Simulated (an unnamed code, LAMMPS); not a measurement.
# Liquid 67SiO2-18Na2O-15SrO (mol %) at 3300 K (111 atoms): cheaper and dearer calculations compared, part 4 of 4

One fixed geometry of liquid 67SiO2-18Na2O-15SrO (mol %) at 3300 K (111 atoms) is solved on a ladder of settings. A setting counts as converged where the r.m.s. difference of forces stays under 1 % of the r.m.s. force.

unnamed code; Kohn-Sham DFT, PBE, PAW (set soft_2), plane waves.

The cell: 26 Si, 14 Na, 6 Sr and 65 O. The starting topology of bonds comes from the classical model. Sampling is at Γ alone, for a cell whose shortest periodic width is 12 Å.

So far. Step 9 (Cutoff 200 eV): Forces differ from the reference by 496 meV/Å r.m.s., 15 % of their size, far over a tolerance of 1 %; the energy by +4217 meV/atom and the pressure by +0.26 GPa. The setting is coarser than the default on purpose. Step 10 (A run with a doubtful setting): The fault in the input: an unknown element (crystal.atoms[0].symbol = "Xx"). The fix is to type the element's symbol rightly.

**12. What the reference run shows**

With the settings judged, the reference run is read for its physics.

Length of the force by element:

```tsv
element	coordination	atoms	mean length of the force (eV/Å)	spread	least	most
Na	all	14	1.39	0.659	0.472	2.90
O	all	65	4.48	3.53	0.565	20.0
Si	all	26	6.86	3.06	0.655	14.3
Sr	all	6	1.93	0.475	1.34	2.77
```

Löwdin charges by element (they lack the spilled electrons, 0.072 e an atom on average):

```tsv
element	coordination	atoms	mean charge (e)	spread	least	most
Na	all	14	0.765	0.026	0.724	0.824
O	all	65	-0.865	0.0888	-1.04	-0.727
Si	all	26	1.64	0.0719	1.51	1.75
Sr	all	6	1.80	0.0313	1.76	1.84
```

States in the cell by windows of 1 eV, zero at the Fermi level; the larger projections on atomic orbitals stand beside the total:

```tsv
from (eV)	to (eV)	total	O p	Si p	O s
-18	-17	26.2	0.4	1.7	11.4
-17	-16	12.7	0.3	0.9	6.2
-16	-14	0.0	0.0	0.0	0.0
-14	-13	2.0	1.3	0.1	0.1
-13	-12	2.0	1.3	0.1	0.1
-12	-11	7.2	5.0	0.6	0.3
-11	-10	13.3	9.4	1.5	0.6
-10	-9	14.9	10.6	1.9	0.7
-9	-8	17.8	13.2	2.9	0.6
-8	-7	30.5	23.8	4.4	0.9
-7	-6	42.9	35.0	3.9	2.0
-6	-5	57.8	49.9	3.5	2.0
-5	-4	56.1	50.1	2.4	1.2
-4	-3	58.0	53.2	1.6	0.9
-3	-2	50.6	47.3	1.2	0.5
-2	-1	29.7	27.9	0.6	0.2
-1	0	7.3	6.8	0.2	0.1
0	1	5.0	0.8	1.0	0.6
1	2	5.1	0.7	0.5	0.4
2	3	19.8	2.5	3.0	1.3
3	4	32.5	3.1	5.2	1.6
4	5	40.2	3.5	8.2	1.9
```

Between -26 and -18 eV lie 210 more states.

The stored curve holds about 639 of the 680 electrons; the rest, give or take the few that broadening carries across the Fermi level, lie in deeper levels below its range.

The levels nearest the highest filled one (over half full), pooled over k-points and spins:

```tsv
level less the highest filled one (eV)	occupation
-0.857	1.97
-0.762	1.96
-0.682	1.95
-0.575	1.93
-0.500	1.90
0	1.54
0.587	0.601
1.05	0.158
1.31	0.065
1.89	0.009
1.97	0.007
2.43	0.001
```

Electrostatic potential energy in the ac plane at fractional y = 0.410, with atoms of Si and Na and Sr and O within 0.2 Å of it. With pseudopotentials it is smooth inside the atoms' cores, unlike the true potential.

Values in eV, 13 rows by 16 columns, each cell a mean:
```
 10   8   4   4   7  -5 -34  -2   7   9   8   6   8  11  11  11
  6   6   8   8   9   4 -22 -26  -3  -3   3   8   8  10  11   9
-26 -25   3  10   9   5 -15 -35  -8 -29 -19  -6   4  10  10   3
-31 -30   2   6   1  -9  -1   3   7   5 -18 -39  -5   9  10   1
  1   6   7  -4 -40 -31   4   9  10  10   4  -3   5   9  10  -3
 10  10   9   2 -20 -13   7  11  11  11  11  10   7   5   6   9
  9   5   3   7   8  10  11  11  11  11  11   8  -3 -28 -19   4
  7  -4  -7   3   9   9   9  10  11  11   8   8 -13 -47 -39   0
  9   6   4   7   9   9   9   9  10   7 -13   6   3  -9  -4   6
  8   7   7   8  10  10  10   9   9   9   8   9   8   3  -3   3
  5   6   5   6   9   9   7   4   4   4   5   0 -19 -14 -41 -18
  7   3 -20 -12   6   7  -7 -23 -24 -19   2  -5 -27  -6 -16 -11
  6   3 -28 -18   4   6  -1  -8   2   6   6   6   8  10   4 -18
```
Columns run along a (11.7 Å; values clipped at the 3rd and 97th percentile), rows up along c (11.7 Å). Atoms in or near the plane, at fractional coordinates: Si at (0.29, 0.63), Si at (0.05, 0.76), Na at (0.17, 0.06), Sr at (0.85, 0.43), O at (0.39, 0.94), O at (0.60, 0.81), O at (0.77, 0.14).

Valence density in the ac plane at fractional y = 0.410, with atoms of Si and Na and Sr and O within 0.2 Å of it. It is the smooth field of the valence electrons, not physical close to the nuclei.

Ten steps, logarithmic in the rise over the least value, from '0' (0 e/Å³) to '9' (15 e/Å³), each cell a mean:
```
100000000024675310000000000000122
000000000025786420000000111000000
110000000013565321233211122210001
222110000001232223467531234310012
322211000012222123577642233210012
211221110134432222355432222100012
321233322245542100122222221000123
432233433234421000001222211001245
431123332112210000001122210001245
210001122122210000000111100000122
000000112222210000000000000000000
012211112222110000000000002343200
134432111110000000000000024565421
234542110000000000001111135656521
123332110000000000023442124565421
011111110000000000135653112333210
000000110000000000124542100011111
100000000000000000011221000011222
100000000012211000111111222222232
100000000123321123332113566431122
110012210012322245664224787532232
310158741011222246764223566423455
421279961001122234442111222113566
310146630002333211110000000002455
```
Columns run along a (11.7 Å), rows up along c (11.7 Å). Atoms in or near the plane, at fractional coordinates: Si at (0.29, 0.63), Si at (0.05, 0.76), Na at (0.17, 0.06), Sr at (0.85, 0.43), O at (0.39, 0.94), O at (0.60, 0.81), O at (0.77, 0.14).

Mean Löwdin charges: Na +0.77, O -0.87, Si +1.64, Sr +1.80 e (they miss 1.2 % of the electrons, so they add up to more than the cell's charge).

**13. Structure statistics**

Bonds and neighbours are counted at the geometry of the runs.

Density 2.73 g/cm³, 14.36 Å³ an atom.

Pair distribution functions g(r), in bins of 0.2 Å:

```tsv
r (Å)	total	O-O	O-Si	O-Na	O-Sr	Si-Si	Si-Na
1.30	0.11	0.00	0.40	0.00	0.00	0.00	0.00
1.50	1.77	0.00	6.46	0.00	0.00	0.00	0.00
1.70	1.73	0.00	6.33	0.00	0.00	0.00	0.00
1.90	0.32	0.00	1.17	0.00	0.00	0.00	0.00
2.10	0.27	0.06	0.25	1.25	0.00	0.00	0.00
2.30	0.63	0.71	0.00	1.86	1.20	0.00	0.00
2.50	1.25	2.42	0.06	1.60	1.81	0.00	0.30
2.70	1.47	2.58	0.20	1.80	2.22	0.50	1.16
2.90	1.02	1.60	0.26	1.00	1.72	0.90	1.26
3.10	0.92	0.72	0.28	0.87	0.84	4.67	1.66
3.30	0.91	0.80	0.86	0.65	0.91	0.86	1.62
3.50	0.85	0.60	0.89	0.90	0.90	0.46	1.42
3.70	1.09	0.74	1.53	0.71	0.82	0.55	1.66
3.90	1.01	0.63	1.55	0.73	0.95	0.61	1.41
4.10	0.96	0.68	1.27	1.03	1.17	0.89	0.94
4.30	0.99	0.83	1.34	1.02	0.80	0.71	0.85
4.50	0.98	1.04	0.93	1.18	1.20	0.56	0.69
4.70	0.93	1.08	0.64	1.23	0.89	1.36	0.40
4.90	1.06	1.26	0.88	0.98	1.62	0.71	0.58
5.10	1.07	1.41	0.67	1.26	1.07	1.01	1.02
5.30	0.99	1.12	0.92	1.03	1.10	1.14	0.81
5.50	1.04	0.95	0.99	0.94	0.86	1.31	1.84
5.70	0.93	0.97	0.94	0.90	0.65	1.04	0.85
```

Local excerpt of 14 atoms (numbers count through the whole input) about O111, whose charge lies farthest from its element's mean; x, y, z are measured from there.

```tsv
atom	x	y	z	distance (Å)	Löwdin charge (e)	Fx	Fy	Fz (eV/Å)
O111	0.00	0.00	0.00	0.00	-1.04	-0.07	-3.60	2.51
Si26	-0.20	1.17	-0.97	1.53	1.59	-0.67	3.77	-2.12
Na27	0.97	-1.14	1.63	2.21	0.74	-0.63	0.08	1.95
Na34	2.45	0.04	-0.03	2.45	0.72	0.51	0.95	0.64
O107	0.42	2.51	-0.08	2.55	-0.83	-1.46	-2.19	1.11
O99	0.41	1.10	-2.37	2.65	-0.90	3.17	-0.57	-1.89
Sr45	-0.79	1.43	2.09	2.65	1.83	-0.45	0.93	1.04
O98	-1.76	1.52	-1.33	2.68	-0.83	-0.07	-1.71	1.46
Sr41	0.90	-2.31	-1.20	2.75	1.77	-0.06	-0.90	-1.71
O63	1.82	0.81	2.19	2.96	-0.97	1.44	0.64	-2.29
Na40	-3.19	0.17	-0.26	3.20	0.77	-0.63	-1.04	0.49
O75	-0.43	-1.40	-3.06	3.39	-0.95	1.15	-0.30	-0.02
O85	2.74	-1.97	1.02	3.53	-1.00	0.69	1.90	0.79
Na28	-2.05	-2.59	-1.52	3.63	0.76	-1.12	0.37	0.08
```

**14. Outcome**

```
free energy per atom        : -860.8518 eV/atom
pressure                    : 8.93 GPa
r.m.s. force component      : 3.306 eV/Å
wall time of the 7 DFT runs : 6.1 min
```

**Reading.** No finished run tests a higher cutoff or a denser k-mesh on its own, so convergence there is open, and in a cell without a clear gap sampling can be the largest error. Of the numerical variants, support functions medium (0.034 %) stays within 1 % of the reference; cutoff 250 eV (4.9 %) and cutoff 200 eV (15 %) lie over 1 %. Among the changes of functional, dispersion, potentials or spin set against this reference, functional HSE06 moves the forces most, by 312 meV/Å r.m.s. (9.4 %). At 111 atoms the run with support functions medium takes roughly 7.1 times the time of plane waves (whose run also made extra analyses, so the like-for-like ratio is larger), in 15 SCF cycles against 12. In energy the support functions at preset levels lie below plane waves at 420 eV. Their grid holds more waves than that cutoff, so part of the difference is likely the reference's own basis error.

Levels near the Fermi energy are neither full nor empty under the smearing, so no gap is quoted.

Caveats: The force components of 3.3 eV/Å r.m.s. hold both thermal displacement and the mismatch between the potential that made the cell and DFT. The stress is far from hydrostatic: its diagonal is 10.3, 10.0, 6.5 GPa, compression counted positive. The pressure of 8.9 GPa is that of one thermal frame, in which the classical model's bond lengths enter as well as the volume, without the kinetic term.

Measured cost of this study's runs, whether or not they are used above (Na14Sr6Si26O65, 111 atoms), on shared hosts:

| program | run | level | k-mesh | cutoff | hardware | runs | wall time |
| --- | --- | --- | --- | --- | --- | --- | --- |
| unnamed code | SCF and DOS | PBE | 1×1×1 | 420 eV | 8 threads of AMD EPYC 9B45 (Zen 5) | 1 | 7.9 s |
| unnamed code | SCF and DOS | PBE, medium-accuracy support functions | 1×1×1 | 464 eV | 8 threads of AMD EPYC 9B45 (Zen 5) | 1 | 56 s |
| unnamed code | SCF and DOS | PBE | 1×1×1 | 1440 eV | 8 threads of AMD EPYC 9B45 (Zen 5) | 1 | 68 s |
| unnamed code | SCF and DOS (altered settings) | PBE | 1×1×1 | 250 eV | 8 threads of AMD EPYC 9B45 (Zen 5) | 1 | 4.3 s |
| unnamed code | SCF and DOS | HSE06 | 1×1×1 | 420 eV | 8 threads of AMD EPYC 9B45 (Zen 5) | 2 | 1.9 min each |
| unnamed code | SCF and DOS (altered settings) | PBE | 1×1×1 | 200 eV | 8 threads of AMD EPYC 9B45 (Zen 5) | 1 | 3.9 s |

[Logs are printed without paths, hosts, clocks, repeated set-up lines and the standing remarks that a program may print on its own settings, such as how far it seeks lower states.]

[Hosts, paths, dates, database ids (printed as entryN), source tags and the programs' standing remarks are cut or masked in the printed files.]
